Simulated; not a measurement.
# Sb chain started as a zigzag: period, moment and channels by functional, part 2 of 4

Wanted: the relaxed geometry and the open channels of the Sb chain started as a zigzag, by several methods.

DFT PBE, plane waves, PAW; relaxation of a chain's period (the session's first sound run).

So far. Step 2 (The relaxed wire, level PBE, cutoff 420 eV): The cell's length comes to 3.975 Å with no moment. That is -15 % against the start, more than a small adjustment.

## 3. Bands of the perfect wire, level PBE, cutoff 420 eV

This step: DFT PBE, plane waves, PAW; channels and complex bands of a perfect chain.

At the relaxed period the Bloch states of the perfect chain are found at each energy: those that move forward count the open channels, and those that decay describe how a disturbance dies away inside the wire itself. An energy step of 0.035 eV is under the 0.039 eV that the program asks for its thermal average at 300 K.

input.yaml reads:

```yaml
crystal:
  lattice:
    - [9.0, 0.0, 0.0]
    - [0.0, 7.5, 0.0]
    - [0.0, 0.0, 3.9751723224]
  atoms:
    - { symbol: Sb, position: [0.394772086, 0.5, 0.0] }
    - { symbol: Sb, position: [0.605227914, 0.5, 0.5] }
kpoints:
  mp_grid: { grid: [1, 1, 21] }
  band_path: { path: ["Γ", Z], npoints: 60 }
scf:
  occupations: { method: fermi_dirac, width: 0.05 }
hamiltonian:
  xc: pbe
output:
  transmission:
    e_range: [-2, 2]
    de: 0.035
    kmesh: [1, 1]
    reduced_basis: true
    leads: [[0, 0]]
  dos: { projected: true, e_range: [-6, 4] }
  write_potential: true
  write_density: true
  volumetric_format: npy
  elf: true
```

On the command line:

```sh
$ dft run input.yaml --threads 4 --pin off --max-ram 8192MiB --backend cpu --events-out ev --progress --plain --runs-dir out
```

Numbers of over 12 decimals in the logs are rounded to 6 here.

The log of the run:

```text
[...]
Crystal: 2 atoms, lattice volume = 268.324 Å³
Basis set: ecut = 420 eV, 5267 PW (Γ)
Bands: 19, of which v1, the nominal top of the filled ones, is band 15 counted from 1 (14 counted from 0)
Symmetry: 8 space group operations
[...]
k-points: 11 of 21
[...]
SCF iter   1: F=—  HF=-12967.851386 eV  |F-HF|=—  |Δ(HF+E_count)|=         —  Δρ=8.19e-4  dr2=2.96e-3  ethr=1.77e-3  ⟨swp⟩=7.3  Hψ=1147  notcnv=0
[...]
SCF iter   6: F=-12967.855317 eV  HF=-12967.855317 eV  |F-HF|=2.28e-8  |Δ(HF+E_count)|=   4.71e-7  Δρ=3.49e-6  dr2=2.76e-8  ethr=3.33e-10  ⟨swp⟩=4.0  Hψ=826  notcnv=0
SCF 1 converged in 6 iterations: F = -12967.855317 eV  dr2 = 2.76e-8
[...]
NSCF: frozen V_eff on 61 k-points
transmission: 5 of 30 steps passed
transmission: 10 of 30 steps passed
[...]
transmission: 30 of 30 steps passed
WARN: The output density's exchange-correlation potential varies sharply where the density is thin. Do not read a vacuum level from v_tot or v_xc, or from such a field of the output density. On a cell that repeats whose density bears no net charge and no dipole along the vacuum's axis use v_es (v_loc + v_h of the components); under efield.dipole_correction with no amplitude use v_es + v_field, which holds any externa [...]
SCF converged after 6 iterations
Free energy (F): -12967.855317 eV
[...]
Internal energy: -12967.851620 eV  (E = F + TS)
E sigma→0 (E₀):  -12967.853469 eV
Entropy (-TS):   -0.003697 eV (-1.849 meV/atom)
Fermi energy:    -1.500701 eV
[...]
--- Band table (eV; the first three rows and the last of 11) ---
  k-point 0: bands = [... 11 lower, -7.8443, -3.4067, -2.3153, -2.2406, -0.1636, 0.7776, 1.9588, 2.5970]
  k-point 1: bands = [... 11 lower, -7.8510, -3.3871, -2.4123, -2.3125, -0.1645, 0.9860, 1.9532, 2.4695]
  k-point 2: bands = [... 11 lower, -7.8742, -3.3285, -2.8132, -2.3074, -0.1693, 1.4897, 1.8556, 2.2853]
  k-point 10: bands = [... 11 lower, -9.7780, -3.9205, -3.6580, -1.6500, -1.3513, 1.3311, 1.6771, 4.1271]
--- Transmission ---
  basis      : 595 plane waves across, 5 finite elements along
  points     : 1, standing for a mesh of 1 x 1
  filling    : by the input's occupations and mesh, since the crystals that have channels conduct as metals do. If one of these is a semiconductor, that mesh has misplaced its level
  energies   : 115 from -2.000000 to 1.990000 eV about the Fermi level, 0.035000 eV apart; the leads are filled to 0.000000 eV, and channels, transmission and decay are at -0.005000 eV
  crystal 0  : Sb2, at the sites [0, 0], period 3.9752 Å: whole cells are its period
    offset         : up to 0.0000 Å between an atom of the period and one for which it stands
    filled         : 0.2 meV under the level at which it is neutral
    channels       : 1.000000e0 a spin
    conductance    : 1.1479e14 S/m² at 300 K; may be off by some 0.0 % by where its bands' edges are placed, 0.0 % from the distance to neutral
```

Elapsed: 28 s, on 4 threads of Arm Neoverse V2, shared host; peak memory 0.65 GiB.

This step gave:

| Item | Value |
| --- | --- |
| energy at zero smearing | -12967.8535 eV |
| channels at the energy nearest the Fermi level, one spin | 1 |
| conductance of the lead as this run defines it | 1.000 G₀ |
| band gap | 0 eV |

Table of open channels of the lead, one spin by energy, zero at the Fermi level:

energy (eV), open channels of the lead, one spin and a bar:
```
   -2.000       2.00 ###############
   -1.895       3.00 ######################
   -1.790       3.00 ######################
   -1.685       3.00 ######################
   -1.615       3.00 ######################
   -1.510       3.00 ######################
   -1.405       3.00 ######################
   -1.300       3.00 ######################
   -1.195       3.00 ######################
   -1.090       3.00 ######################
   -0.985       3.00 ######################
   -0.915       3.00 ######################
   -0.810       4.00 ##############################
   -0.705       1.00 ########
   -0.600       1.00 ########
   -0.495       1.00 ########
   -0.390       1.00 ########
   -0.285       1.00 ########
   -0.215       1.00 ########
   -0.110       1.00 ########
   -0.005       1.00 ########
    0.100       1.00 ########
    0.205       1.00 ########
    0.310       1.00 ########
    0.415       1.00 ########
    0.485       1.00 ########
    0.590       1.00 ########
    0.695       1.00 ########
    0.800       1.00 ########
    0.905       1.00 ########
    1.010       1.00 ########
    1.115       1.00 ########
    1.185       1.00 ########
    1.290       1.00 ########
    1.395       0.00
```

The slowest values at each energy, most degenerate partners merged, listed up to 1.5 1/Å. The Im kz of the slowest decaying states by energy, zero at the Fermi level:

```tsv
energy (eV)	decay 1 (Å⁻¹)	decay 2 (Å⁻¹)	decay 3 (Å⁻¹)	decay 4 (Å⁻¹)
-2.000	0.165	0.665	1.09	1.22
-1.790	0.621	1.06	1.20	1.32
-1.615	0.580	1.04	1.18	1.30
-1.405	0.522	1.01	1.15	1.28
-1.195	0.451	0.983	1.13	1.26
-0.985	0.346	0.954	1.10	1.23
-0.810	0.928	1.08	1.22	1.29
-0.600	0.0633	0.234	0.896	1.06
-0.390	0.0952	0.275	0.862	1.03
-0.215	0.112	0.293	0.832	1.01
-0.005	0.125	0.303	0.794	0.977
0.205	0.134	0.307	0.752	0.948
0.415	0.140	0.305	0.706	0.917
0.590	0.142	0.300	0.663	0.892
0.800	0.142	0.291	0.602	0.859
1.010	0.139	0.277	0.526	0.826
1.185	0.135	0.263	0.431	0.797
1.395	0.127	0.236	0.241	0.761
1.605	0.116	0.214	0.327	0.723
1.815	0.100	0.178	0.364	0.683
```

The electronic bands at the labelled points (eV, zero at the Fermi level):

```tsv
point	band 12	band 13	band 14	band 15	band 16	band 17	band 18	band 19
Γ	-6.34	-1.91	-0.81	-0.74	1.34	2.28	3.46	4.10
halfway	-6.72	-2.59	-1.38	-0.95	1.19	2.37	4.15	4.53
Z	-8.47	-2.29	-2.29	0.00	0.00	3.00	3.00	5.83
```

The electronic bands as a text plot (rows in eV, shown from -8.0 to 3.8 only):

```
    3.5 |*****************                            *******
    3.0 |         ***********                                ****
    2.5 | ********           **********            ***********
    2.1 |*                             ************
    1.6 |***************
    1.1 |               *************************
    0.6 |                                        **********
    0.1 |                                                  ******
   -0.4 |                                            **********
   -0.9 |********************************************
   -1.4 |         *****      ***********************
   -1.9 |********************                       **********
   -2.4 |                    ********                     *******
   -2.9 |                            *********************
   -3.3 |
   -3.8 |
   -4.3 |
   -4.8 |
   -5.3 |
   -5.8 |
   -6.3 |**********************
   -6.8 |                      ************
   -7.3 |                                  ********
   -7.8 |                                          *******
         Γ                                                      Z
```

Electrostatic potential energy in the ca plane at fractional y = 0.500, with atoms of Sb within 0.2 Å of it. With pseudopotentials it is smooth inside the atoms' cores, unlike the true potential.

Ten even steps from '0' (-28 eV) to '9' (3 eV), each cell a mean:
```
99999999999999
99999999999999
99999999999999
99999999999999
99999999999999
99999888889999
99987644568899
99874100025799
99851000002689
98851000002689
88763000014788
44666321246654
00257776776410
00026888885100
00026899985100
00047899986200
12478999998632
77889999999887
99999999999999
99999999999999
99999999999999
99999999999999
99999999999999
99999999999999
```
Columns run along c (4.0 Å; values clipped at the 3rd and 97th percentile), rows up along a (9.0 Å). Atoms in or near the plane, at fractional coordinates: Sb at (0.00, 0.39), Sb at (0.50, 0.61).

Valence density in the ca plane at fractional y = 0.500, with atoms of Sb within 0.2 Å of it. It is the smooth field of the valence electrons, not physical close to the nuclei.

Ten steps, logarithmic in the rise over the least value, from '_' (0 e/Å³) to '@' (19 e/Å³), each cell a mean:
```
____________________________
____________________________
____________________________
____________________________
____________________________
__________..........________
______....::::--::::..______
____....::==++++++--::..____
____..::--**%%@@%%++--::..__
......::==##@@@@%%**--::....
....::::--++####**==--::....
::::::::::----==--::::::::::
++++--::::::::::::::::--==++
@@%%++--::..........::--**%%
@@%%**--::..______..::==##@@
##**==::..________..::--++##
==--::....__________..::----
::......______________......
____________________________
____________________________
____________________________
____________________________
____________________________
____________________________
```
Columns run along c (4.0 Å), rows up along a (9.0 Å). Atoms in or near the plane, at fractional coordinates: Sb at (0.00, 0.39), Sb at (0.50, 0.61).

ELF in the ca plane at fractional y = 0.500, with atoms of Sb within 0.2 Å of it. It is the smooth field of the valence electrons, not physical close to the nuclei.

Ten even steps from '0' (0.00) to '9' (0.84), each cell a mean:
```
00000000000000
00000112110000
00013455542100
00136788875300
00268999998510
01479999999620
01588766678731
02565432356641
12554100024542
23543100024553
45664210134664
34676433346754
22357644567532
00245543465310
00245422354310
01356411255531
45677410157765
88987300148988
99986200037999
99864100014789
76541000002467
33210000000123
00000000000000
00000000000000
```
Columns run along c (4.0 Å), rows up along a (9.0 Å). Atoms in or near the plane, at fractional coordinates: Sb at (0.00, 0.39), Sb at (0.50, 0.61).

By hand: the program gives 1.1479 × 10^14 S/m² over the cell's cross-section of 67.50 Å² = 6.750 × 10^-19 m², so one cell conducts 7.748 × 10^-5 S. Divided by G0 = 2e²/h = 7.748 × 10^-5 S this is 1.00 G0, a resistance of 12.9 kΩ.

At the computed energy nearest the Fermi level there are 1 channel a spin, and the thermal average gives 1.00 G₀.

## 4. Relaxation of atoms and period

This step: DFT PBEsol, plane waves, PAW; relaxation of a chain's period.

The relaxation is repeated under another functional. PBEsol weakens PBE's gradient terms and usually lands between LDA and PBE.

input.yaml reads:

```yaml
crystal:
  lattice:
    - [9.0, 0.0, 0.0]
    - [0.0, 7.5, 0.0]
    - [0.0, 0.0, 4.6637291855]
  atoms:
    - { symbol: Sb, position: [0.431118089, 0.5, 0.0], spin: 0.3 }
    - { symbol: Sb, position: [0.568881911, 0.5, 0.5], spin: 0.3 }
magnetization:
  spin_polarized: true
kpoints:
  mp_grid: { grid: [1, 1, 18] }
scf:
  occupations: { method: fermi_dirac, width: 0.05 }
hamiltonian:
  xc: pbesol
relax:
  cell: { fix: [a, b, alpha, beta, gamma] }
  max_steps: 60
```

The log of the run:

```text
[...]
Crystal: 2 atoms, lattice volume = 314.802 Å³
Basis set: ecut = 420 eV, 6133 PW (Γ), exchange–correlation on 128×108×64 points (8 copies of the dense FFT grid, shifted against one another)
Bands: 20, of which v1, the nominal top of the filled ones, is band 15 counted from 1 (14 counted from 0)
Symmetry: 8 space group operations
[...]
-0.000000       0.200826       0.000000
       -0.000000       0.000000       0.001002
  P = ⅓ Tr σ = 0.0246 GPa (0.246 kbar)
--- Relaxed structure (7 steps of the walk, 7 accepted, 1 SCFs on fresh bases) ---
[...]
cell:  # Å, volume = 264.1684 Å³
    - [9.0, 0, 0]
    - [0, 7.5, 0]
    - [0, 0, 3.913605]
  atoms:
    - { symbol: Sb, position: [0.395354, 0.5, 0] }
    - { symbol: Sb, position: [0.604646, 0.5, 0.5] }
[key lines of the parts left out:]
SCF converged after 6 iterations
Magnetization: 0.0000 μB (15.0000 up, 15.0000 down)
Free energy (F): -12814.667107 eV
Fermi energy:    -1.512637 eV
```

It took 28 s on 4 threads; peak memory 0.6 GiB; 74 s of CPU time.

Step by step:

```tsv
step	energy less that of the first step (eV)	largest force component (eV/Å)	pressure (GPa)	volume (Å³)
1	0.0000	1.2670	0.57	314.80
2	-0.3868	0.2741	-0.79	312.98
3	-0.4537	1.6277	-1.58	297.72
4	-0.7224	0.5993	-0.96	290.94
5	-0.8825	0.5033	-0.58	275.20
6	-0.9306	0.0646	-0.05	265.28
7	-0.9312	0.0010	0.03	264.17
8*	-0.9297	0.0004	0.02	264.17
```

Relaxation steps marked * repeat the geometry before them on a plane-wave basis chosen anew for their cell, so energy and pressure can jump there.

The run keeps the 8 symmetry operations that it works with, so distortions that break them were not tested.

```tsv
cell as run	before	after	change
c (Å)	4.664	3.914	-16.1 %
```

The atoms that moved most (Å, along periodic axes as changes of fractional coordinates times the final cell, across vacuum about the mean position):

```tsv
atom	dx	dy	dz	length
Sb1	-0.322	0.000	0.000	0.322
Sb2	0.322	0.000	0.000	0.322
```

Final coordinates:

```xyz
2
Lattice="9.0000 0.0000 0.0000 0.0000 7.5000 0.0000 0.0000 0.0000 3.9136" Properties=species:S:1:pos:R:3
Sb    3.5582    3.7500    0.0000
Sb    5.4418    3.7500    1.9568
```

The cell's length comes to 3.914 Å, -1.5 % against the first run, with no moment. That is -16 % against the start, more than a small adjustment.

The cell shrank by 16.1 % in its periodic edges. First to last step the energy falls by 0.930 eV, across changes of basis; the largest move, 0.32 Å, is that of Sb1 and 1 other atom alike.

## 5. Bands of the perfect wire, level PBEsol, cutoff 420 eV

This step: DFT PBEsol, plane waves, PAW; channels and complex bands of a perfect chain.

The channels are counted again under PBEsol, at the period that it gave.

input.yaml reads:

```yaml
crystal:
  lattice:
    - [9.0, 0.0, 0.0]
    - [0.0, 7.5, 0.0]
    - [0.0, 0.0, 3.9136052837]
  atoms:
    - { symbol: Sb, position: [0.395353859, 0.5, 0.0] }
    - { symbol: Sb, position: [0.604646141, 0.5, 0.5] }
kpoints:
  mp_grid: { grid: [1, 1, 21] }
  band_path: { path: ["Γ", Z], npoints: 60 }
scf:
  occupations: { method: fermi_dirac, width: 0.05 }
hamiltonian:
  xc: pbesol
output:
  transmission:
    e_range: [-2, 2]
    de: 0.035
    kmesh: [1, 1]
    reduced_basis: true
    leads: [[0, 0]]
  dos: { projected: true, e_range: [-6, 4] }
```

The log of the run:

```text
[...]
Crystal: 2 atoms, lattice volume = 264.168 Å³
Basis set: ecut = 420 eV, 5163 PW (Γ)
Bands: 19, of which v1, the nominal top of the filled ones, is band 15 counted from 1 (14 counted from 0)
Symmetry: 8 space group operations
[...]
k-points: 11 of 21
[...]
k-point 10: bands = [... 11 lower, -9.8402, -3.9976, -3.7174, -1.6699, -1.3566, 1.3533, 1.7173, 4.2727]
--- Transmission ---
  basis      : 595 plane waves across, 5 finite elements along
  points     : 1, standing for a mesh of 1 x 1
[...]
crystal 0  : Sb2, at the sites [0, 0], period 3.9136 Å: whole cells are its period
[...]
filled         : 0.3 meV under the level at which it is neutral
    channels       : 1.000000e0 a spin
[...]
[key lines of the parts left out:]
SCF converged after 6 iterations
Free energy (F): -12814.669520 eV
Fermi energy:    -1.513232 eV
```

Run time: 28 s. Hardware: 4 threads; peak memory 0.63 GiB.

Open channels of the lead, one spin against energy, zero at the Fermi level:

energy (eV), open channels of the lead, one spin and a bar:
```
   -2.000       2.00 ####################
   -1.790       3.00 ##############################
   -1.615       3.00 ##############################
   -1.405       3.00 ##############################
   -1.195       3.00 ##############################
   -0.985       3.00 ##############################
   -0.810       2.00 ####################
   -0.600       1.00 ##########
   -0.390       1.00 ##########
   -0.215       1.00 ##########
   -0.005       1.00 ##########
    0.205       1.00 ##########
    0.415       1.00 ##########
    0.590       1.00 ##########
    0.800       1.00 ##########
    1.010       1.00 ##########
    1.185       1.00 ##########
    1.395       0.00
```

At the computed energy nearest the Fermi level there are 1 channel a spin, and the thermal average gives 1.00 G₀.

## 6. The relaxed wire, cutoff 500 eV

This step: DFT r2SCAN, plane waves, PAW; relaxation of a chain's period.

The relaxation is repeated under another functional. r2SCAN also reads the kinetic-energy density; it often gives larger moments and wider gaps than PBE, at a higher cost. Against the first PBE run of this kind, the cutoff is 500 eV against 420.

input.yaml reads:

```yaml
crystal:
  lattice:
    - [9.0, 0.0, 0.0]
    - [0.0, 7.5, 0.0]
    - [0.0, 0.0, 4.6637291855]
  atoms:
    - { symbol: Sb, position: [0.431118089, 0.5, 0.0], spin: 0.3 }
    - { symbol: Sb, position: [0.568881911, 0.5, 0.5], spin: 0.3 }
magnetization:
  spin_polarized: true
kpoints:
  mp_grid: { grid: [1, 1, 18] }
scf:
  occupations: { method: fermi_dirac, width: 0.05 }
hamiltonian:
  xc: r2scan
relax:
  cell: { fix: [a, b, alpha, beta, gamma] }
  max_steps: 60
```

The log of the run:

```text
[...]
Crystal: 2 atoms, lattice volume = 314.802 Å³
Basis set: ecut = 500 eV, 8019 PW (Γ), exchange–correlation on 288×240×144 points (64 copies of the dense FFT grid, shifted against one another)
Bands: 20, of which v1, the nominal top of the filled ones, is band 15 counted from 1 (14 counted from 0)
Symmetry: 8 space group operations
[...]
-0.000000       0.186573       0.000000
       -0.000000       0.000000      -0.001439
  P = ⅓ Tr σ = 0.0205 GPa (0.205 kbar)
--- Relaxed structure (8 steps of the walk, 8 accepted, 1 SCFs on fresh bases) ---
[...]
cell:  # Å, volume = 266.9818 Å³
    - [9.0, 0, 0]
    - [0, 7.5, 0]
    - [0, 0, 3.955286]
  atoms:
    - { symbol: Sb, position: [0.395984, 0.500000, 0.0] }
    - { symbol: Sb, position: [0.604016, 0.500000, 0.5] }
[key lines of the parts left out:]
SCF converged after 6 iterations
Magnetization: 0.0000 μB (15.0000 up, 15.0000 down)
Free energy (F): -12997.009382 eV
Fermi energy:    -1.677918 eV
```

The job ended after 1.9 min (4 threads; peak memory 1.3 GiB).

Step by step:

```tsv
step	energy less that of the first step (eV)	largest force component (eV/Å)	pressure (GPa)	volume (Å³)
1	0.0000	1.3989	0.61	314.80
2	-0.4586	0.3362	-0.80	313.45
3	-0.5399	1.6386	-1.60	298.42
4	-0.8047	0.6021	-0.97	291.71
5	-0.9614	0.5080	-0.55	275.97
6	-0.9932	0.2763	0.31	263.64
7	-1.0002	0.0111	0.01	267.20
8	-1.0003	0.0001	0.02	266.98
9*	-1.0000	0.0004	0.02	266.98
```

Relaxation steps marked * repeat the geometry before them on a plane-wave basis chosen anew for their cell, so energy and pressure can jump there.

The run keeps the 8 symmetry operations that it works with, so distortions that break them were not tested.

```tsv
cell as run	before	after	change
c (Å)	4.664	3.955	-15.2 %
```

The atoms that moved most (Å, along periodic axes as changes of fractional coordinates times the final cell, across vacuum about the mean position):

```tsv
atom	dx	dy	dz	length
Sb1	-0.316	0.000	0.000	0.316
Sb2	0.316	0.000	0.000	0.316
```

The relaxed structure:

```cif
data_structure
_symmetry_space_group_name_H-M 'P 1'
_symmetry_Int_Tables_number 1
_cell_length_a 9.0000
_cell_length_b 7.5000
_cell_length_c 3.9553
_cell_angle_alpha 90.000
_cell_angle_beta 90.000
_cell_angle_gamma 90.000
_cell_volume 266.98
loop_
_atom_site_label
_atom_site_type_symbol
_atom_site_fract_x
_atom_site_fract_y
_atom_site_fract_z
_atom_site_occupancy
Sb1 Sb 0.39598 0.50000 0.00000 1
Sb2 Sb 0.60402 0.50000 0.50000 1
```

The cell's length comes to 3.955 Å, -0.5 % against the first run, with no moment. That is -15 % against the start, more than a small adjustment.

The cell shrank by 15.2 % in its periodic edges. First to last step the energy falls by 1.000 eV, across changes of basis; the largest move, 0.32 Å, is that of Sb1 and 1 other atom alike.

(Continued in part 3 of 4.)

[Logs are printed without paths, hosts, clocks, repeated set-up lines and the standing remarks that a program may print on its own settings, such as how far it seeks lower states.]

[Hosts, paths, dates, database ids (printed as entryN), source tags and the programs' standing remarks are cut or masked in the printed files.]
